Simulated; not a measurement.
# Calculated records

Some values are withheld and marked by numbers in brackets.

```xyz
7
Lattice="3.550 -2.510 0.000 3.550 2.510 0.000 0.000 0.000 39.298" Properties=species:S:1:pos:R:3 subject="How Ba(110) screens a field" method="plane-wave DFT, LDA, built-in PAW (and 1 further level or step)" program="unnamed code" settings_of_one_run="cutoff 420 eV, 12×12×1 k-mesh, smearing width 0.1 eV, metal Ba, face 110, 7 layers" cost="8 runs, 33 min in all on 2 threads of Arm Neoverse V2, shared host (the runs of this entry)" notes="The program’s warnings: xc potential rough in thin density. The atoms are held at bulk positions with the tabulated experimental lattice constant." work_function="2.60 eV" image_plane_upper_face="[1]" induced_electrons_on_the_upper_face_over_eps_0e="-0.996" equivalent_conductor_thickness_p_eps_0ae="26.9 Å" inner_field_over_outer_field="3.5e-4"
Ba    0.000    0.000    9.000
Ba    3.550    0.000   12.550
Ba    0.000    0.000   16.099
Ba    3.550    0.000   19.649
Ba    0.000    0.000   23.199
Ba    3.550    0.000   26.748
Ba    0.000    0.000   30.298
```

Q: Give the missing entries.

[1] image plane, upper face (Ba(110)): 2.80 Å. The induced charge has its centre 2.80 Å outside the outermost atoms; this is the plane from which a capacitor's gap or an image potential counts.

[Logs are printed without paths, hosts, clocks, repeated set-up lines and the standing remarks that a program may print on its own settings, such as how far it seeks lower states.]

[Hosts, paths, dates, database ids (printed as entryN), source tags and the programs' standing remarks are cut or masked in the printed files.]

[Maps of the electrostatic potential energy from the program leave out the sawtooth potential of an applied field or a dipole correction, so their vacuum need not be flat; planar profiles and work functions include it.]
